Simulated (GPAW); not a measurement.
# Collinear magnetic orders of 1 ML Cr on Cu(111), fcc site, 3 substrate layers with GPAW, part 2 of 2

A self-consistent run ends on one state, which hangs on the start. Several orders of 1 ML Cr on Cu(111), fcc site, 3 substrate layers are started in GPAW and their energies compared.

GPAW 26.7.0; PBE; plane waves with GPAW's PAW setups, scalar-relativistic.

So far. Step 2 (Run 1 (ferro +)): After 43 cycles the seed has died away: no moment is left.

**3. Order 2, typed as antiferro q=(0,1/2,0) +-**

An opposed order shows whether the pairs that it reverses prefer unlike signs.

The cell is doubled to 8 atoms to hold this order. Its mesh is chosen so that both cells sample the same points.

order2.py

```python
import json
import numpy as np
from ase import Atoms
from ase.parallel import paropen, parprint
from gpaw import GPAW

atoms = Atoms(['Cu', 'Cu', 'Cu', 'Cu', 'Cu', 'Cu', 'Cr', 'Cr'],
    cell=[[2.556191, 0.0, 0.0],
         [-2.556192, 4.427452, 0.0],
         [0.0, 0.0, 20.263696]],
    scaled_positions=[[0.0, 0.0, 0.345445],
         [0.0, 0.5, 0.345445],
         [0.666667, 0.1666665, 0.448443],
         [0.666667, 0.6666665, 0.448443],
         [0.333333, 0.3333335, 0.551441],
         [0.333333, 0.8333335, 0.551441],
         [0.0, 0.0, 0.654555],
         [0.0, 0.5, 0.654555]],
    pbc=True,
    magmoms=[0.0, 0.0, 0.0, 0.0, 0.0, 0.0, 2.5, -2.5])
atoms.calc = GPAW(mode={'name': 'pw', 'ecut': 500},
    xc='PBE',
    kpts={'size': (16, 8, 1), 'gamma': True},
    occupations={'name': 'fermi-dirac', 'width': 0.05},
    convergence={'density': 1e-05, 'energy': 1e-05},
    maxiter=250,
    symmetry={'tolerance': 1e-4},
    txt='order2.txt')
e = atoms.get_potential_energy(force_consistent=True)
res = {'free_energy': e, 'energy_sigma0': atoms.get_potential_energy(), 'fermi_energy': atoms.calc.get_fermi_level()}
res['moments'] = atoms.get_magnetic_moments().tolist()
res['total'] = atoms.get_magnetic_moment()
parprint('site moments (muB):', np.round(res['moments'], 3))
parprint(f"total moment: {res['total']:.3f} muB")
parprint(f'free energy: {e:.6f} eV')
atoms.calc.write('order2.gpw')
with paropen('results.json', 'w') as f:
    json.dump(res, f)
```

Run with:

```sh
$ OMP_NUM_THREADS=1 mpirun -n 4 gpaw python order2.py > order2.log
```

Output:

```text
site moments (muB): [ 1.000e-03 -1.000e-03  1.000e-02 -1.000e-02 -1.200e-02  1.200e-02
  2.483e+00 -2.483e+00]
total moment: 0.000 muB
free energy: -37.011902 eV

--- order2.txt ---
Input parameters:
  mode=PW(ecut=500),
  convergence={'density': 1e-05, 'energy': 1e-05},
  kpts=MonkhorstPack(size=(16, 8, 1), gamma=True),
  maxiter=250,
  occupations=Occupations(name='fermi-dirac', width=0.05),
  symmetry=Symmetry(tolerance=0.0001),
  xc=XC(name='PBE')

Diagonalizing LCAO Hamiltonian
Converting LCAO to pw mode

         Cr
          Cr

           Cu

            Cu
              Cu

         Cu
          Cu

Atoms  # Å, Bohr magnetons
|   | symbol |         x |        y |         z |    initial magnetic moments |
|---|--------|-----------|----------|-----------|-----------------------------|
| 0 |     Cu |  0.000000 | 0.000000 |  6.999992 | ( 0.0000,  0.0000,  0.0000) |
| 1 |     Cu | -1.278096 | 2.213726 |  6.999992 | ( 0.0000,  0.0000,  0.0000) |
| 2 |     Cu |  1.278097 | 0.737908 |  9.087113 | ( 0.0000,  0.0000,  0.0000) |
| 3 |     Cu |  0.000001 | 2.951634 |  9.087113 | ( 0.0000,  0.0000,  0.0000) |
| 4 |     Cu | -0.000002 | 1.475818 | 11.174233 | ( 0.0000,  0.0000,  0.0000) |
| 5 |     Cu | -1.278098 | 3.689544 | 11.174233 | ( 0.0000,  0.0000,  0.0000) |
| 6 |     Cr |  0.000000 | 0.000000 | 13.263704 | ( 0.0000,  0.0000,  2.5000) |
| 7 |     Cr | -1.278096 | 2.213726 | 13.263704 | ( 0.0000,  0.0000, -2.5000) |

Unit cell  # Å
| periodic |         x |        y |         z |   lengths |     angles |
|----------|-----------|----------|-----------|-----------|------------|
|      yes |  2.556191 | 0.000000 |  0.000000 |  2.556191 |  90.000000 |
|      yes | -2.556192 | 4.427452 |  0.000000 |  5.112382 |  90.000000 |
|      yes |  0.000000 | 0.000000 | 20.263696 | 20.263696 | 120.000014 |

Number of symmetries: 1

BZ-sampling:
  Number of BZ points: 128
  Number of IBZ points: 66

  Monkhorst-Pack size: [16, 8, 1]
  Monkhorst-Pack shift: [0.03125, 0.0625, 0.0]

Plane wave coefficients: 5864
Cutoff: 500.0 eV

Spin-components: 2 (collinear spins)
Bands:           51
Projectors:      48
Spin-degeneracy: 1
Datatype:        complex128

Parallelization:
  kpt:    4
  domain: 1
  band:   1

Density:
  Valence electrons: 78.0
  Components: 2
  Grid points: [ 14  27 105]
  Charge: 0.0  # |e|

Potential:
  Grid points: [ 14  27 105]

[... setups left out ...]
Reference energy: -327293.465946  # eV

eigensolver:
  PPCG
  Converge bands: occupied
  niter=2

density mixing:
  MSR1-Mixer
  Pratt-step length: 0.05
  Maximum mixing coefficient: 0.75
  Old densities: 10
  SVD Regularization: 0.005
  Good broyden scale: 1.0
  Trust region scale: 1.0
  Backstep threshold: 4.0
  History deletion threshold: 6.0
  Fourier metric: weight=20.0, sigma=0.015

occupation numbers:
  Fermi-Dirac:
    width: 0.0500  # eV

poisson solver:
  ecut: 4000.0  # eV

xc functional:
  name: PBE with 2 nearest neighbor stencil

convergence criteria:
- Maximum integral of absolute [dens]ity change: 1e-05 electrons / valence electron
- Maximum [total energy] change in last 3 cyles: 1e-05 eV / valence electron
- Maximum integral of absolute [eigenst]ate change: 4e-08 eV^2 / valence electron
maximum number of iterations: 250

SCF iterations
|iter     |      energy | eigst |  dens |  magmom |
|---------|-------------|-------|-------|---------|
|iter:   1|       0s |  -96.098122 | +0.42 |       |  +0.0000|
|iter:   2|      31s | -280.386904 | +2.07 | -0.37 |  +0.0000|
|iter:   3|      63s |  -48.896307 | +1.15 | -0.26 |  +0.0000|
|iter:   4|      90s |  -38.336954 | +0.80 | -0.66 |  -0.0001|
|iter:   5|     123s |  -38.806976 | -0.36 | -1.04 |  -0.0001|
|iter:   6|     148s |  -37.403625 | -1.18 | -1.09 |  -0.0002|
|iter:   7|     174s |  -37.237396 | -1.74 | -1.40 |  -0.0002|
|iter:   8|     199s |  -36.944076 | -1.80 | -1.48 |  -0.0001|
|iter:   9|     225s |  -36.901605 | -2.32 | -1.67 |  -0.0001|
|iter:  10|     250s |  -36.950848 | -2.46 | -1.79 |  -0.0002|
[... 13 iterations left out ...]
|iter:  24|     601s |  -36.991147c| -5.36 | -3.34 |  +0.0002|
|iter:  25|     629s |  -36.991148c| -5.62 | -3.58 |  +0.0001|
|iter:  26|     656s |  -36.991132c| -5.97 | -3.83 |  +0.0001|
|iter:  27|     681s |  -36.991151c| -6.32 | -4.06 |  +0.0001|
|iter:  28|     709s |  -36.991144c| -6.51 | -3.81 |  +0.0001|
|iter:  29|     735s |  -36.991144c| -7.19 | -4.40 |  +0.0001|
|iter:  30|     761s |  -36.991146c| -7.30 | -4.65 |  +0.0001|
|iter:  31|     787s |  -36.991146c| -7.59c| -4.70 |  +0.0000|
|iter:  32|     813s |  -36.991146c| -8.02c| -4.87 |  +0.0000|
|iter:  33|     825s |  -36.991146c| -7.59c| -5.09c|  +0.0000|

Converged in 33 steps
Energy contributions relative to reference atoms: (reference = -327293.465946)

Energy contributions:
  Kinetic:         -88.326820
  Coulomb:          64.617951
  Zero:              0.687497
  External:          0.000000
  Xc:              -13.949020
  Entropy:          -0.041511
  Spinorbit:         0.000000
  ----------------------------
  Free energy:     -37.011902
  Extrapolated:    -36.991146

dipole moment: (-11.776775, -20.373056, -0.028832)  # |e|*Ang

Total magnetic moment: (0.000000, 0.000000, 0.000030)

Local magnetic moments
|        x |        y |         z |
|----------|----------|-----------|
| 0.000000 | 0.000000 |  0.000577 |  # Cu   0
| 0.000000 | 0.000000 | -0.000577 |  # Cu   1
| 0.000000 | 0.000000 |  0.010032 |  # Cu   2
| 0.000000 | 0.000000 | -0.010032 |  # Cu   3
| 0.000000 | 0.000000 | -0.011846 |  # Cu   4
| 0.000000 | 0.000000 |  0.011847 |  # Cu   5
| 0.000000 | 0.000000 |  2.483149 |  # Cr   6
| 0.000000 | 0.000000 | -2.483124 |  # Cr   7

Fermi level: 0.878
Eigenvalues  # (at kpt = [0.000, 0.000, 0.000])
| band index |      eig [eV] | occ [0-1] |      eig [eV] | occ [0-1] |
|------------|---------------|-----------|---------------|-----------|
|          0 |        -7.991 |     1.000 |        -7.991 |     1.000 |
|        ... |               |           |               |           |
|         32 |        -0.788 |     1.000 |        -0.788 |     1.000 |
|         33 |        -0.708 |     1.000 |        -0.708 |     1.000 |
|         34 |        -0.584 |     1.000 |        -0.584 |     1.000 |
|         35 |        -0.474 |     1.000 |        -0.474 |     1.000 |
|         36 |        -0.112 |     1.000 |        -0.112 |     1.000 |
|         37 |         0.445 |     1.000 |         0.445 |     1.000 |
|         38 |         0.597 |     0.996 |         0.597 |     0.996 |
|         39 |         0.728 |     0.952 |         0.728 |     0.952 |
|         40 |         1.077 |     0.018 |         1.077 |     0.018 |
|         41 |         1.175 |     0.003 |         1.175 |     0.003 |
|         42 |         1.501 |     0.000 |         1.501 |     0.000 |
|         43 |         2.275 |     0.000 |         2.275 |     0.000 |
|         44 |         2.473 |     0.000 |         2.473 |     0.000 |
|         45 |         3.047 |     0.000 |         3.047 |     0.000 |
|         46 |         3.453 |     0.000 |         3.453 |     0.000 |
|         47 |         3.771 |     0.000 |         3.771 |     0.000 |
|        ... |               |           |               |           |
|         50 |         5.438 |     0.000 |         5.438 |     0.000 |

No gap
No difference between direct/indirect transitions
```

Elapsed: 15 min, on 4 MPI ranks of Intel Xeon Platinum 8259CL at 2.50GHz (Skylake/Cascade Lake), shared host; peak memory 1.8 GiB; 59 min of CPU time.

Spin moment in the augmentation sphere by atom:

| atom | spin moment in the augmentation sphere (μB) |
| --- | --- |
| Cu1 | 0.00 |
| Cu2 | 0.00 |
| Cu3 | 0.01 |
| Cu4 | -0.01 |
| Cu5 | -0.01 |
| Cu6 | 0.01 |
| Cr7 | 2.48 |
| Cr8 | -2.48 |

Read from the output:

- magnetization: 0 μB
- final state: antiferromagnetic

It lies 202 meV a seeded atom under the first start, and its largest moment is 2.48 μB against 7.8e-5 μB.

**4. Order 3, typed as no spin polarisation**

A run without seeds gives the energy of the state without moments.

nospin.py

```python
import json
import numpy as np
from ase import Atoms
from ase.parallel import paropen, parprint
from gpaw import GPAW

atoms = Atoms(['Cu', 'Cu', 'Cu', 'Cr'],
    cell=[[2.556191, 0.0, 0.0],
         [-1.278096, 2.213726, 0.0],
         [0.0, 0.0, 20.263696]],
    scaled_positions=[[0.0, 0.0, 0.345445],
         [0.666667, 0.333333, 0.448443],
         [0.333333, 0.666667, 0.551441],
         [0.0, 0.0, 0.654555]],
    pbc=True)
atoms.calc = GPAW(mode={'name': 'pw', 'ecut': 500},
    xc='PBE',
    kpts={'size': (16, 16, 1), 'gamma': True},
    occupations={'name': 'fermi-dirac', 'width': 0.05},
    convergence={'density': 1e-05, 'energy': 1e-05},
    maxiter=250,
    symmetry={'tolerance': 1e-4},
    txt='nospin.txt')
e = atoms.get_potential_energy(force_consistent=True)
res = {'free_energy': e, 'energy_sigma0': atoms.get_potential_energy(), 'fermi_energy': atoms.calc.get_fermi_level()}
parprint(f'free energy: {e:.6f} eV')
atoms.calc.write('nospin.gpw')
with paropen('results.json', 'w') as f:
    json.dump(res, f)
```

Run with:

```sh
$ OMP_NUM_THREADS=1 mpirun -n 4 gpaw python nospin.py > nospin.log
```

Output:

```text
free energy: -18.303579 eV

--- nospin.txt ---
Input parameters:
  mode=PW(ecut=500),
  convergence={'density': 1e-05, 'energy': 1e-05},
  kpts=MonkhorstPack(size=(16, 16, 1), gamma=True),
  maxiter=250,
  occupations=Occupations(name='fermi-dirac', width=0.05),
  symmetry=Symmetry(tolerance=0.0001),
  xc=XC(name='PBE')

Diagonalizing LCAO Hamiltonian
Converting LCAO to pw mode

       Cr

        Cu

           Cu

[...]
|          0 |        -8.090 |     2.000 |
|        ... |               |           |
|         14 |        -1.293 |     2.000 |
|         15 |        -1.293 |     2.000 |
|         16 |        -1.076 |     2.000 |
|         17 |        -0.906 |     2.000 |
[...]
|         24 |         2.165 |     0.000 |
|         25 |         5.220 |     0.000 |
|         26 |         5.583 |     0.000 |
|         27 |         6.975 |     0.000 |

No gap
No difference between direct/indirect transitions

[key lines of the parts left out:]
Free energy:     -18.303579
Converged in 20 steps
dipole moment: (-5.919786, -10.231862, -0.041924)  # |e|*Ang
Fermi level: 0.727
```

Wall time 39 s (4 MPI ranks); peak memory 0.81 GiB; 2.6 min of CPU time.

Numbers from this step:

| Quantity | Value |
| --- | --- |
| final state | non-magnetic (no spin polarisation) |

It ends in the same state without moments as the first start; the 1.2e-6 meV between them is numerical noise.

**5. Energies of the orders**

These are free energies at a smearing of 0.05 eV, so its entropy term is in the differences. They are divided by the number of seeded atoms, so that cells of unlike size compare. Wavevectors q in the names are fractions of the reciprocal vectors of the first run's cell.

Orders:

| start | final state | typed order kept | energy over the lowest (meV a seeded atom) | largest site moment (μB) | net moment (μB a primitive cell) | mesh matched | CPU time (s) |
| --- | --- | --- | --- | --- | --- | --- | --- |
| ferro + | non-magnetic | no | 202.4 | 7.77e-5 | 1.20e-4 | yes | 628.4 |
| antiferro q=(0,1/2,0) +- | antiferromagnetic | yes | 0 | 2.483 | 0 | yes | 3521 |
| no spin polarisation | non-magnetic | - | 202.4 | 0 | 0 | yes | 156.6 |

**6. Results**

```yaml
lowest_state_found: antiferromagnetic (typed antiferro q=(0,1/2,0) +-)
largest_site_moment: 2.48 μB
next_state: non-magnetic, 202 meV a seeded atom higher
energy_gained_by_spin_polarisation: 202 meV a seeded atom
```

The lowest state found is antiferromagnetic, reached from the start antiferro q=(0,1/2,0) +-, with moments up to 2.48 μB. 1 start left the typed pattern (a sign turned or a seeded moment died), so such an energy belongs to the state reached, not the one typed. This is the lowest of 3 finished starts, no proof of the ground state.

[Logs and program files are shortened in this print: banners, set-up blocks, solver, clock and traceback lines can be left out without a mark of their own.]

[Logs are printed without paths, hosts, clocks, repeated set-up lines and the standing remarks that a program may print on its own settings, such as how far it seeks lower states.]

[Hosts, paths, dates, database ids (printed as entryN), source tags and the programs' standing remarks are cut or masked in the printed files.]

[Where a cell is said to come from a database of computed structures, the database is the Materials Project.]
